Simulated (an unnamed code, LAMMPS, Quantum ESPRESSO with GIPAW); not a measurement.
# Ge9Li4O20: from melt to NMR spectrum

Which local units give which NMR lines? A small periodic model is made and every site computed. The system is a germanate glass of 33 atoms, Ge9Li4O20.

### Step 1. Melt and quench

A disordered network takes many picoseconds of dynamics to form, which is cheap only with a classical potential.

9 GeO2 and 2 Li2O are placed at random in a cube, melted at 4000 K and cooled at 50 K/ps under a pair potential with partial charges, then annealed from 600 K and put through a short minimisation. The parameters are a working set for making starting structures, not a validated force field for this composition.

glass.data reads:

```
glass

33 atoms
3 atom types

0 7.7362 xlo xhi
0 7.7362 ylo yhi
0 7.7362 zlo zhi

Masses

1 72.630 # Ge
2 6.940 # Li
3 15.999 # O

Atoms # charge

1 1 2.4000 0.0513 1.0424 7.1913
2 1 2.4000 4.6451 0.4643 3.8961
3 1 2.4000 6.6219 6.0048 6.2170
4 1 2.4000 2.0742 1.8632 4.1876
5 1 2.4000 1.7826 4.0341 3.7362
6 1 2.4000 3.7106 5.9558 0.4730
7 1 2.4000 7.3865 1.3671 4.7537
8 1 2.4000 7.2558 3.1384 6.3305
9 1 2.4000 1.4225 3.1667 5.8055
10 2 0.6000 0.6785 7.1749 3.3824
11 2 0.6000 1.4612 2.8982 1.1442
12 2 0.6000 3.8636 4.4243 2.1034
13 2 0.6000 5.0173 6.4583 5.6380
14 3 -1.2000 0.7806 7.5345 5.8420
15 3 -1.2000 6.8134 4.3345 1.8977
16 3 -1.2000 6.9109 7.6583 2.0972
17 3 -1.2000 3.5851 3.4754 6.0122
18 3 -1.2000 5.1343 6.7030 1.2085
19 3 -1.2000 1.9676 4.4945 7.0955
20 3 -1.2000 5.2356 5.4229 3.4317
21 3 -1.2000 1.6451 7.0385 1.6172
22 3 -1.2000 4.8157 1.7659 6.6756
23 3 -1.2000 7.2664 5.6524 3.3448
24 3 -1.2000 6.7073 7.4172 4.4490
[... 6 lines left out ...]
31 3 -1.2000 2.1085 5.7733 5.7065
32 3 -1.2000 6.6832 4.3811 5.0117
33 3 -1.2000 2.8656 7.3852 5.9387
```

in.glass reads:

```
units metal
atom_style charge
boundary p p p
read_data glass.data
pair_style hybrid/overlay coul/dsf 0.25 8.0 pedone 5.5
pair_coeff * * coul/dsf
pair_coeff 1 1 pedone 0 1 1 20 # Ge-Ge
pair_coeff 1 2 pedone 0 1 1 20 # Ge-Li
pair_coeff 1 3 pedone 0.158118 2.29423 2.261313 5 # Ge-O
pair_coeff 2 2 pedone 0 1 1 20 # Li-Li
pair_coeff 2 3 pedone 0.001114 3.429506 2.68136 1 # Li-O
pair_coeff 3 3 pedone 0.042395 1.379316 3.618701 22 # O-O
neigh_modify every 1 delay 0 check yes one 4000
minimize 1e-6 1e-6 300 3000
reset_timestep 0
timestep 0.001
velocity all create 4000 6205 mom yes rot yes
thermo_style custom step temp pe press vol density
thermo 5000
fix 1 all nvt temp 4000 4000 0.1
run 20000
unfix 1
timestep 0.002
thermo 3083
dump 1 all custom 7400 quench.dump id type xs ys zs
dump_modify 1 sort id
fix 2 all nvt temp 4000 300 0.1
run 37000
unfix 2
undump 1
thermo 2500
fix 3 all npt temp 600 300 0.1 iso 1.0 1.0 1.0
run 15000
unfix 3
fix 4 all box/relax iso 0.0
minimize 1e-10 1e-8 2000 20000
write_dump all custom final.dump id type xs ys zs modify sort id
```

The run is started by

```
lmp -in in.glass -log none -nocite
```

Numbers of over 12 decimals in the logs are rounded to 6 here.

Log:

```text
LAMMPS
  orthogonal box = (0 0 0) to (7.7362 7.7362 7.7362)
  33 atoms
   Step          Temp          E_pair         E_mol          TotEng         Press
         0   0             -122.38277      0             -122.38277      408785.77
       109   0             -468.93384      0             -468.93384     -22174.444
109 steps with 33 atoms
Minimization stats:
  Stopping criterion = linesearch alpha is zero
  Energy initial, next-to-last, final =
     -122.382768200151  -468.933841526046  -468.933841526046
   Step          Temp          PotEng         Press          Volume        Density
         0   4000          -468.93384      15994.544      463.00221      3.5915169
      5000   3491.4589     -454.24769     -23649.84       463.00221      3.5915169
     10000   3391.0714     -451.84669      44255.503      463.00221      3.5915169
     15000   4705.2581     -447.56457      50811.195      463.00221      3.5915169
     20000   3110.3696     -450.05093      2003.4574      463.00221      3.5915169
20000 steps with 33 atoms
   Step          Temp          PotEng         Press          Volume        Density
     20000   3110.3696     -450.05093      2003.4574      463.00221      3.5915169
     21581   3327.8277     -451.9755       7182.7191      463.00221      3.5915169
     24664   3442.909      -456.32205     -18474.998      463.00221      3.5915169
     27747   3601.0862     -457.82058     -2267.8744      463.00221      3.5915169
     30830   2793.8151     -453.85277      26104.359      463.00221      3.5915169
     33913   2352.8292     -457.29615      58643.438      463.00221      3.5915169
     36996   3110.6511     -460.06793     -45319.403      463.00221      3.5915169
     40079   1723.9605     -461.64938     -37346.599      463.00221      3.5915169
     43162   1714.4915     -464.24844      44756.578      463.00221      3.5915169
     46245   1081.8394     -466.57472      3544.4116      463.00221      3.5915169
     49328   1013.0789     -468.04005     -25087.712      463.00221      3.5915169
     52411   837.94112     -468.91543      8876.8544      463.00221      3.5915169
     55494   435.959       -470.37117     -9179.3586      463.00221      3.5915169
     57000   283.7302      -470.72058      15468.099      463.00221      3.5915169
37000 steps with 33 atoms
   Step          Temp          PotEng         Press          Volume        Density
     57000   283.7302      -470.72058      15468.099      463.00221      3.5915169
     57500   669.56608     -469.91666     -10750.635      459.05707      3.6223825
     60000   541.80418     -470.14844      20926.689      450.76206      3.6890423
     62500   456.50379     -470.12737      10106.179      459.58931      3.6181875
     65000   554.27658     -470.32624     -19446.301      464.81241      3.5775299
     67500   404.01595     -470.78475     -284.93343      465.5087       3.5721788
     70000   298.74989     -470.7302      -13497.457      460.64204      3.6099186
     72000   395.97366     -470.84793     -5856.9266      455.63459      3.6495918
15000 steps with 33 atoms
WARNING: Energy due to 1 extra global DOFs will be included in minimizer energies
   Step          Temp          PotEng         Press          Volume        Density
     72000   395.97366     -470.84793     -5856.9266      455.63459      3.6495918
     72090   395.97366     -471.71562      4023.8181      452.4634       3.6751708
90 steps with 33 atoms
Minimization stats:
  Stopping criterion = energy tolerance
  Energy initial, next-to-last, final =
     -470.847929987921  -471.715624304545  -471.715624323914
```

### Step 2. DFT relaxation

NMR parameters follow bond lengths and angles closely, so the start is relaxed by DFT first. Cell and atoms are free.

This step: DFT, PBE, plane waves, PAW, scalar-relativistic, relaxation; PAW set soft_1 (unnamed code).

input.yaml reads:

```yaml
crystal:
  lattice:
    - [7.6770520692, 0.0, 0.0]
    - [0.0, 7.6770520692, 0.0]
    - [0.0, 0.0, 7.6770520692]
  atoms:
    - { symbol: Ge, position: [0.560904, 0.613038, 0.295075] }
    - { symbol: Ge, position: [0.635624, 0.872967, 0.986696] }
    - { symbol: Ge, position: [0.994908, 0.558975, 0.581459] }
    - { symbol: Ge, position: [0.039898, 0.908438, 0.829667] }
    - { symbol: Ge, position: [0.502206, 0.912929, 0.599] }
    - { symbol: Ge, position: [0.122838, 0.653633, 0.16548] }
    - { symbol: Ge, position: [0.152057, 0.038617, 0.37279] }
    - { symbol: Ge, position: [0.181041, 0.33242, 0.881028] }
    - { symbol: Ge, position: [0.46259, 0.240239, 0.151545] }
    - { symbol: Li, position: [0.769826, 0.266974, 0.520226] }
    - { symbol: Li, position: [0.958595, 0.318973, 0.256175] }
    - { symbol: Li, position: [0.606923, 0.328223, 0.762421] }
    - { symbol: Li, position: [0.856155, 0.901438, 0.462393] }
    - { symbol: O, position: [0.118763, 0.118353, 0.853756] }
    - { symbol: O, position: [0.007051, 0.555664, 0.357657] }
    - { symbol: O, position: [0.586385, 0.389697, 0.264714] }
    - { symbol: O, position: [0.078824, 0.444572, 0.04718] }
    - { symbol: O, position: [0.831626, 0.935874, 0.9068] }
    - { symbol: O, position: [0.549482, 0.039606, 0.110029] }
    - { symbol: O, position: [0.269095, 0.185281, 0.249704] }
    - { symbol: O, position: [0.59958, 0.762397, 0.459588] }
    - { symbol: O, position: [0.606424, 0.104778, 0.600315] }
    - { symbol: O, position: [0.668258, 0.702346, 0.122404] }
    - { symbol: O, position: [0.514636, 0.832056, 0.805181] }
    - { symbol: O, position: [0.340665, 0.633242, 0.244778] }
    - { symbol: O, position: [0.071151, 0.870827, 0.251053] }
    - { symbol: O, position: [0.00404, 0.779773, 0.641295] }
    - { symbol: O, position: [0.29809, 0.961369, 0.523068] }
    - { symbol: O, position: [0.803868, 0.475813, 0.654251] }
    - { symbol: O, position: [0.401883, 0.321913, 0.94787] }
    - { symbol: O, position: [0.971725, 0.140583, 0.444008] }
    - { symbol: O, position: [0.15448, 0.441583, 0.688113] }
    - { symbol: O, position: [0.146194, 0.759048, 0.956021] }
  symmetry: { detect: false }
kpoints:
  mp_grid: { grid: [2, 2, 2] }
scf:
  occupations: { method: fermi_dirac, width: 0.05 }
hamiltonian:
  xc: pbe
  pseudopotentials: { kind: paw, paw: { folder: soft_1 } }
output:
  forces: true
  stress: true
relax:
  f_tol: 0.04
  max_steps: 100
  escape_saddle: false
  cell: { stress_tol: 0.4, fix: [] }
```

The run is started by

```
dft run input.yaml --threads 8 --pin off --max-ram 14336MiB --backend cpu --events-out ev --progress --plain --runs-dir out
```

Log:

```text
Engine: dft, aarch64-unknown-linux-gnu
Pseudopotentials: kind: paw
Pseudopotential: Ge, paw, valence charge 14, recommended cutoff 420 eV (normal), soft_1/Ge.paw
Pseudopotential: Li, paw, valence charge 3, recommended cutoff 420 eV (normal), soft_1/Li.paw
Pseudopotential: O, paw, valence charge 6, recommended cutoff 420 eV (normal), soft_1/O.paw
Functional definition: PBE
  parameter kappa = 0.804
  parameter beta = 0.066725
  exchange = pbe_x(kappa = kappa, mu = beta*pi^2/3)
  correlation = pbe_c(beta = beta)
Crystal: 33 atoms, lattice volume = 452.463 Å³
Basis set: ecut = 420 eV, 8829 PW (Γ), exchange–correlation on 108×108×108 points (8 copies of the dense FFT grid, shifted against one another)
Bands: 162, of which v1, the nominal top of the filled ones, is band 129 counted from 1 (128 counted from 0)
Symmetry: 1 space group operations
k-points: 8
Non-local potential: Ge, projectors of the file, l = 0: 2, l = 1: 2, l = 2: 3, l = 3: 1
Non-local potential: Li, projectors of the file, l = 0: 3, l = 1: 2, l = 2: 1
Non-local potential: O, projectors of the file, l = 0: 2, l = 1: 2, l = 2: 1
PAW form: soft (Blöchl's): semilocal exchange-correlation on the pseudo side does not see the compensation charge
PAW one-centre angular grid: Ge, 590 points (default); XC on 64 Gauss nodes
PAW one-centre angular grid: Li, 110 points (default); XC on 96 Gauss nodes
PAW one-centre angular grid: O, 110 points (default); XC on 64 Gauss nodes
Initial density: superposition of atomic densities (chi_scale 0.1, normalization cell, long waves kept (reshape's long-wave potential 0.17 eV rms))
Initial wavefunctions: pseudopotential atomic-orbital guess
Functional: x = pbe(κ = 0.804, μ = 0.219515), c = pbe(β = 0.066725)
SCF iter   1: F=—  HF=-50835.082135 eV  |F-HF|=—  |Δ(HF+E_count)|=         —  Δρ=1.07e-1  dr2=3.76e1  ethr=3.10e-3  ⟨swp⟩=6.0  Hψ=5466  notcnv=0  defer=10
preconditioner: auto → Resta (q_TF=auto, 2.484 Å⁻¹)  ε∞=2.6  [insulator: Δε(μ)=3.000 eV  Ē_g=21.983 eV  σ=0.050 eV  W_gap=1.00  n_scr=122 (ndim 8)  ℏωp=27.6 eV  f_vac=0.104  D(μ)=0.00/eV (n_scr^D=0)  ε∞_Penn≈2.6]
SCF iter   2: F=—  HF=-50824.782798 eV  |F-HF|=—  |Δ(HF+E_count)|=    1.03e1  Δρ=4.60e-2  dr2=5.19e0  ethr=3.10e-3  ⟨swp⟩=3.0  Hψ=2576  notcnv=0  defer=222
SCF iter   3: F=—  HF=-50823.524859 eV  |F-HF|=—  |Δ(HF+E_count)|=    1.26e0  Δρ=1.68e-2  dr2=1.27e0  ethr=2.01e-3  ⟨swp⟩=2.1  Hψ=1695  notcnv=0  defer=222
SCF iter   4: F=—  HF=-50823.308834 eV  |F-HF|=—  |Δ(HF+E_count)|=   2.16e-1  Δρ=5.92e-3  dr2=1.44e-1  ethr=4.91e-4  ⟨swp⟩=2.6  Hψ=1790  notcnv=0  defer=222
SCF iter   5: F=—  HF=-50823.299081 eV  |F-HF|=—  |Δ(HF+E_count)|=   9.75e-3  Δρ=2.35e-3  dr2=2.30e-2  ethr=5.60e-5  ⟨swp⟩=2.2  Hψ=2384  notcnv=0  defer=219
SCF iter   6: F=—  HF=-50823.321528 eV  |F-HF|=—  |Δ(HF+E_count)|=   2.24e-2  Δρ=1.50e-3  dr2=8.55e-3  ethr=8.91e-6  ⟨swp⟩=2.0  Hψ=2236  notcnv=0  defer=219
SCF iter   7: F=—  HF=-50823.319438 eV  |F-HF|=—  |Δ(HF+E_count)|=   2.09e-3  Δρ=2.43e-4  dr2=3.31e-4  ethr=3.32e-6  ⟨swp⟩=2.0  Hψ=2092  notcnv=0  defer=219
SCF iter   8: F=—  HF=-50823.320138 eV  |F-HF|=—  |Δ(HF+E_count)|=   7.00e-4  Δρ=2.18e-4  dr2=1.79e-4  ethr=1.28e-7  ⟨swp⟩=2.0  Hψ=1986  notcnv=0  defer=219
SCF iter   9: F=—  HF=-50823.320144 eV  |F-HF|=—  |Δ(HF+E_count)|=   5.07e-6  Δρ=5.62e-5  dr2=1.51e-5  ethr=6.92e-8  ⟨swp⟩=2.0  Hψ=1600  notcnv=0  defer=219
SCF iter  10: F=—  HF=-50823.320625 eV  |F-HF|=—  |Δ(HF+E_count)|=   4.81e-4  Δρ=1.62e-5  dr2=1.44e-6  ethr=5.87e-9  ⟨swp⟩=2.0  Hψ=2178  notcnv=0  defer=219
SCF iter  11: F=—  HF=-50823.320628 eV  |F-HF|=—  |Δ(HF+E_count)|=   2.82e-6  Δρ=1.52e-5  dr2=8.82e-7  ethr=5.59e-10  ⟨swp⟩=2.1  Hψ=1973  notcnv=0  defer=219
SCF iter  12: F=-50823.320628 eV  HF=-50823.320628 eV  |F-HF|=5.93e-8  |Δ(HF+E_count)|=   4.40e-8  Δρ=3.33e-6  dr2=5.22e-8  ethr=3.88e-11  ⟨swp⟩=3.8  Hψ=4584  notcnv=0
[...]
Harris-Foulkes:  -50827.189715 eV  (|F-HF|=1.35e-8)
Internal energy: -50827.189715 eV  (E = F + TS)
E sigma→0 (E₀):  -50827.189715 eV
Fermi energy:    5.002510 eV
--- Per-component energies (eV) ---
  E_band       = -2605.652027
  E_kinetic    = 4267.997796
  E_local      = -34332.462496  (includes V_loc(G=0)·N_el)
  E_nonlocal   = 3002.720276
  E_hartree    = 15292.283353
  E_xc         = -2091.593390
  E_vxc        = -2434.777171  (∫ρ·V_xc dr)
  E_paw        = -21551.231118  (= ΣΔE_a)
  E_vpaw       = -3693.716140  (= ΣTr[D̂ρ^β])
  E_aug_tail   = 0.016447  (compensation charges beyond the density's cutoff)
  E_ewald      = -15414.920583
  E_smearing   = -0.000000  (= −TS)
  E_closure    = 0.000000  (closes the sum)
  Σ components = -50827.189715   (vs F -50827.189715, Δ=0.00e0)
--- Forces (eV/Å), atoms counted from 1 ---
  atom   1  Ge     0.00912039     0.03487463     0.01970453
  atom   2  Ge    -0.00203603     0.01233772    -0.00415120
  atom   3  Ge     0.00745356    -0.00678975    -0.00824970
  atom   4  Ge     0.00073061     0.00713290     0.00992408
  atom   5  Ge    -0.00320866     0.01612865     0.00048759
  atom   6  Ge    -0.01125318     0.02354234     0.02512281
  atom   7  Ge    -0.01812995     0.01182558    -0.00366064
  atom   8  Ge    -0.00358701     0.00036736    -0.00007289
  atom   9  Ge    -0.00272110    -0.00138639     0.00360377
  atom  10  Li    -0.00457886    -0.00566417     0.00285653
  atom  11  Li    -0.00186427     0.00292483    -0.00544797
  atom  12  Li    -0.00066946    -0.00203741     0.00139756
  atom  13  Li    -0.00912669     0.00949325    -0.00241599
  atom  14  O     -0.00668858    -0.00101228    -0.00216540
[...]
atom  29  O     -0.00144690     0.00114759     0.00333636
  atom  30  O     -0.00065604    -0.00191683    -0.00164104
  atom  31  O      0.01323924    -0.01080270    -0.00281320
  atom  32  O      0.00090677    -0.00475011    -0.00254611
  atom  33  O     -0.00073029    -0.00343021    -0.00926550
  max |Σ_I F_I| component: 1.63e-5 eV/Å
--- Stress (GPa, compression-positive) ---
        0.078634      -0.022080      -0.111219
       -0.022089      -0.130153      -0.124093
       -0.111217      -0.124102      -0.017124
  P = ⅓ Tr σ = -0.0229 GPa (-0.229 kbar)
--- Relaxed structure (11 steps of the walk, 10 accepted, 1 SCFs on fresh bases) ---
  F+E_penalty+E_count = -50827.18971521 eV   max|allowed force component| = 3.487e-2 eV/Å   (the final SCF, on the basis selected at the relaxed cell)
  cell:  # Å, volume = 448.4017 Å³
    - [7.844088, -0.046331, -0.153749]
    - [-0.046331, 7.478546, -0.222600]
    - [-0.153749, -0.222600, 7.653743]
  atoms:
    - { symbol: Ge, position: [0.548995, 0.624206, 0.269804] }
    - { symbol: Ge, position: [0.642699, 0.883242, 0.980360] }
    - { symbol: Ge, position: [0.987642, 0.554987, 0.592555] }
    - { symbol: Ge, position: [0.031203, 0.906168, 0.852266] }
    - { symbol: Ge, position: [0.509728, 0.930664, 0.592124] }
    - { symbol: Ge, position: [0.113146, 0.646812, 0.175827] }
    - { symbol: Ge, position: [0.151990, 0.031749, 0.386728] }
    - { symbol: Ge, position: [0.181835, 0.338916, 0.874546] }
    - { symbol: Ge, position: [0.449848, 0.238089, 0.158707] }
    - { symbol: Li, position: [0.763316, 0.264994, 0.488672] }
    - { symbol: Li, position: [1.010026, 0.305711, 0.252094] }
    - { symbol: Li, position: [0.618091, 0.351017, 0.759393] }
    - { symbol: Li, position: [0.852053, 0.901958, 0.437958] }
    - { symbol: O, position: [0.148756, 0.105866, 0.829470] }
    - { symbol: O, position: [-0.000702591, 0.535411, 0.357963] }
    - { symbol: O, position: [0.595504, 0.388292, 0.284576] }
    - { symbol: O, position: [0.057793, 0.427940, 0.047787] }
    - { symbol: O, position: [0.837743, 0.988766, 0.940183] }
    - { symbol: O, position: [0.555204, 0.031269, 0.143402] }
    - { symbol: O, position: [0.255251, 0.193962, 0.257463] }
    - { symbol: O, position: [0.625861, 0.775081, 0.445219] }
    - { symbol: O, position: [0.604800, 0.136825, 0.604605] }
    - { symbol: O, position: [0.668548, 0.680290, 0.087408] }
    - { symbol: O, position: [0.510392, 0.824419, 0.795196] }
    - { symbol: O, position: [0.328148, 0.619026, 0.254288] }
    - { symbol: O, position: [0.033529, 0.859932, 0.261111] }
    - { symbol: O, position: [-0.022601, 0.797710, 0.641874] }
    - { symbol: O, position: [0.292794, 0.917664, 0.522623] }
    - { symbol: O, position: [0.806765, 0.453867, 0.659918] }
    - { symbol: O, position: [0.407262, 0.333851, 0.951647] }
    - { symbol: O, position: [0.970171, 0.148193, 0.440669] }
    - { symbol: O, position: [0.181548, 0.457085, 0.682100] }
    - { symbol: O, position: [0.148445, 0.747679, 0.963199] }
[key lines of the parts left out:]
SCF converged after 5 iterations
Free energy (F): -50827.189715 eV
```

Wall time 64 s (8 threads of Arm Neoverse V2, shared host); peak memory 2.7 GiB; 8.1 min of CPU time.

Step by step:

```csv
step,energy less that of the first step (eV),largest force component (eV/Å),pressure (GPa),volume (Å³)
1,0.0000,2.8488,8.05,452.46
2,-2.1851,1.8221,3.43,461.25
3,-3.4170,0.8151,-0.67,458.50
4,-3.7070,0.7188,0.05,451.67
5,-3.8011,0.2552,-0.07,450.28
6,-3.7787,0.5988,0.14,444.20
7,-3.8398,0.0819,0.00,448.84
8,-3.8436,0.0705,-0.04,448.82
9,-3.8514,0.0934,0.06,447.54
10,-3.8536,0.0457,0.03,448.38
11,-3.8548,0.0361,-0.01,448.40
12*,-3.8691,0.0349,-0.02,448.40
```

Relaxation steps marked * repeat the geometry before them on a plane-wave basis chosen anew for their cell, so energy and pressure can jump there. Relaxation step 6 was tried and not accepted.

```
     cell as run  before  after  change
           a (Å)   7.677  7.846  +2.2 %
           b (Å)   7.677  7.482  -2.5 %
           c (Å)   7.677  7.659  -0.2 %
           α (°)   90.00  93.36  +3.7 %
           β (°)   90.00  92.26  +2.5 %
           γ (°)   90.00  90.66  +0.7 %
volume (Å³/atom)   13.71  13.59  -0.9 %
```

The atoms that moved most (Å, as changes of fractional coordinates times the final cell):

```csv
atom,dx,dy,dz,length
O18,0.040,0.388,0.243,0.459
Li11,0.405,-0.101,-0.036,0.419
O28,-0.039,-0.327,0.007,0.329
O26,-0.296,-0.082,0.085,0.319
O14,0.240,-0.089,-0.188,0.317
O23,0.009,-0.157,-0.263,0.306
O19,0.040,-0.070,0.256,0.269
O21,0.208,0.097,-0.117,0.257
```

The relaxed structure:

```
Ge Li O
1.0
     7.84409   -0.04633   -0.15375
    -0.04633    7.47855   -0.22260
    -0.15375   -0.22260    7.65374
Ge Li O
9 4 20
Direct
  0.54900 0.62421 0.26980
  0.64270 0.88324 0.98036
  0.98764 0.55499 0.59256
  0.03120 0.90617 0.85227
  0.50973 0.93066 0.59212
  0.11315 0.64681 0.17583
  0.15199 0.03175 0.38673
  0.18183 0.33892 0.87455
  0.44985 0.23809 0.15871
  0.76332 0.26499 0.48867
  0.01003 0.30571 0.25209
  0.61809 0.35102 0.75939
  0.85205 0.90196 0.43796
  0.14876 0.10587 0.82947
  0.99930 0.53541 0.35796
  0.59550 0.38829 0.28458
  0.05779 0.42794 0.04779
  0.83774 0.98877 0.94018
  0.55520 0.03127 0.14340
  0.25525 0.19396 0.25746
  0.62586 0.77508 0.44522
  0.60480 0.13683 0.60460
  0.66855 0.68029 0.08741
  0.51039 0.82442 0.79520
  0.32815 0.61903 0.25429
  0.03353 0.85993 0.26111
  0.97740 0.79771 0.64187
  0.29279 0.91766 0.52262
  0.80676 0.45387 0.65992
  0.40726 0.33385 0.95165
  0.97017 0.14819 0.44067
  0.18155 0.45708 0.68210
  0.14845 0.74768 0.96320
```

(Continued in part 2 of 3.)

[Banner, clock, file and message-heading lines were taken out of the pw.x and gipaw.x logs.]

[Logs are printed without paths, hosts, clocks, repeated set-up lines and the standing remarks that a program may print on its own settings, such as how far it seeks lower states.]

[Hosts, paths, dates, database ids (printed as entryN), source tags and the programs' standing remarks are cut or masked in the printed files.]

[Where a shifted k mesh is named, it is that of the shielding runs; field gradients and relaxations by the unnamed code can have run on the unshifted mesh.]

[This study's Quantum ESPRESSO runs used a patched development version (8.0dev).]
